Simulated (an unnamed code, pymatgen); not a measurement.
## AlCl2F: calculated diffraction lines

```
sample
1.0
    5.9251618000     0.0000000000     0.0000000000
    0.0000000000     9.2465376400     0.0000000000
   -1.8800243200     0.0000000000     6.1448664300
Cl Al F
8 4 4
Direct
0.24546000 0.82067000 0.77919000
0.75454000 0.82067000 0.22081000
0.75454000 0.17933000 0.22081000
0.24546000 0.17933000 0.77919000
0.74546000 0.32067000 0.77919000
0.25454000 0.32067000 0.22081000
0.25454000 0.67933000 0.22081000
0.74546000 0.67933000 0.77919000
0.50000000 0.34352000 0.00000000
0.50000000 0.65648000 0.00000000
0.00000000 0.84352000 0.00000000
0.00000000 0.15648000 0.00000000
0.84412000 0.00000000 0.84595000
0.15588000 0.00000000 0.15405000
0.34412000 0.50000000 0.84595000
0.65588000 0.50000000 0.15405000
```

A made-up structure: cell and coordinates come from a r2SCAN relaxation of a made-up starting structure.

Predict the lines for Cu Kα1 X-rays, λ = 1.54056 Å, 10° to 50° (lines of intensity 1 or more), with isotropic B of 0.96 Å² (Cl), 0.84 Å² (Al) and 1.05 Å² (F).

| 2θ (°) | d (Å) | I | hkl |
| --- | --- | --- | --- |
| 14.402 | 6.1449 | 100.0 | 001 |
| 18.349 | 4.8311 | 30.2 | 110 |
| 19.181 | 4.6233 | 24.9 | 020 |
| 24.069 | 3.6944 | 1.1 | 021 |
| 26.131 | 3.4073 | 23.9 | 111 |
| 29.039 | 3.0724 | 13.6 | 002 |
| 30.307 | 2.9467 | 2.3 | 1 1 -2 |
| 30.616 | 2.9176 | 2.2 | 2 0 -1 |
| 31.555 | 2.8330 | 12.8 | 200 |
| 33.058 | 2.7075 | 2.5 | 130 |
| 34.245 | 2.6163 | 27.2 | 1 3 -1 |
| 35.038 | 2.5589 | 4.1 | 022 |
| 36.273 | 2.4745 | 38.3 | 2 0 -2 |
| 37.191 | 2.4155 | 4.0 | 220 |
| 38.117 | 2.3590 | 54.5 | 131 |
| 41.350 | 2.1817 | 4.0 | 2 2 -2 |
| 43.436 | 2.0816 | 3.9 | 1 1 -3 |
| 43.505 | 2.0785 | 1.9 | 221 |
| 44.180 | 2.0483 | 1.2 | 003 |
| 46.452 | 1.9532 | 8.4 | 2 0 -3 |
| 47.012 | 1.9313 | 3.5 | 3 1 -1 |
| 47.738 | 1.9036 | 11.5 | 132 |
| 49.655 | 1.8345 | 3.2 | 3 1 -2 |
| 49.710 | 1.8326 | 7.0 | 202 |

The strongest lines are 001 at 14.40°, 131 at 38.12° and 2 0 -2 at 36.27°. Calculated with pymatgen: kinematic powder X-ray diffraction, neutral independent atoms without anomalous dispersion, Lorentz-polarisation factor of an unpolarised beam without monochromator.

Intensity goes as |F|² × multiplicity × Lorentz-polarisation factor, with F = Σ f exp(−B s²) × Σ exp 2πi(hx + ky + lz) over the elements, s = sin θ/λ (f in electrons):

| hkl | s (Å⁻¹) | Cl: f·T × phase sum | Al: f·T × phase sum | F: f·T × phase sum | abs F | m | LP | I |
| --- | --- | --- | --- | --- | --- | --- | --- | --- |
| 001 | 0.081 | 15.68 × (1.46) | 11.64 × (4.00) | 8.46 × (2.27) | 88.6 | 2 | 124.3 | 100.0 |
| 2 0 -1 | 0.171 | 12.53 × (-1.91) | 9.42 × (4.00) | 6.97 × (2.19) | 29.1 | 2 | 25.9 | 2.2 |
| 220 | 0.207 | 11.31 × (5.04) | 8.73 × (-1.54) | 6.28 × (-1.51) | 34.0 | 4 | 17.0 | 4.0 |

For 001, |F| is 43 % of what all atoms in phase would give; for 2 0 -1 it is 18 %.

Predict the lines for neutrons of λ = 1.622 Å, 0° to 55° (lines of intensity 2 or more), with isotropic B of 0.69 Å² (Cl), 0.67 Å² (Al) and 0.75 Å² (F).

```csv
2θ (°),d (Å),I,hkl
15.168,6.1449,61.3,001
19.328,4.8311,20.7,110
20.206,4.6233,20.3,020
27.539,3.4073,23.2,111
30.610,3.0724,40.3,002
33.270,2.8330,40.1,200
36.116,2.6163,90.3,1 3 -1
36.955,2.5589,13.0,022
38.263,2.4745,68.2,2 0 -2
38.378,2.4674,4.1,2 2 -1
39.235,2.4155,13.6,220
40.217,2.3590,100.0,131
43.496,2.1888,7.5,1 3 -2
43.645,2.1817,6.8,2 2 -2
45.859,2.0816,6.4,1 1 -3
45.933,2.0785,3.9,221
46.649,2.0483,9.6,003
49.065,1.9532,18.9,2 0 -3
49.661,1.9313,6.9,3 1 -1
50.432,1.9036,26.1,132
51.988,1.8504,2.0,310
52.474,1.8345,7.8,3 1 -2
52.532,1.8326,16.5,202
53.583,1.7992,2.5,2 2 -3
```

The strongest lines are 131 at 40.22°, 1 3 -1 at 36.12° and 2 0 -2 at 38.26°. These are simulated lines (pymatgen; kinematic powder neutron diffraction, constant wavelength, bound coherent scattering lengths of natural elements, Lorentz factor 1/(sin² θ cos θ), nuclear scattering alone).

Scattering powers: Cl Z = 17, b = 9.577 fm, Al Z = 13, b = 3.449 fm and F Z = 9, b = 5.654 fm.

Measured cost of the runs behind these results (AlCl2F), all on 4 threads of AMD EPYC 9B45 (Zen 5), shared host:

| program | run | level | atoms | k-mesh | cutoff | wall time |
| --- | --- | --- | --- | --- | --- | --- |
| pymatgen | X-ray powder pattern | – | – | – | – | 0.87 s |
| pymatgen | neutron powder pattern | – | – | – | – | 0.85 s |
| unnamed code | cell relaxation | r2SCAN | 8 | 6×6×5 | 500 eV | 29 s |

[Logs are printed without paths, hosts, clocks, repeated set-up lines and the standing remarks that a program may print on its own settings, such as how far it seeks lower states.]

[A formula made up here can match a known compound.]
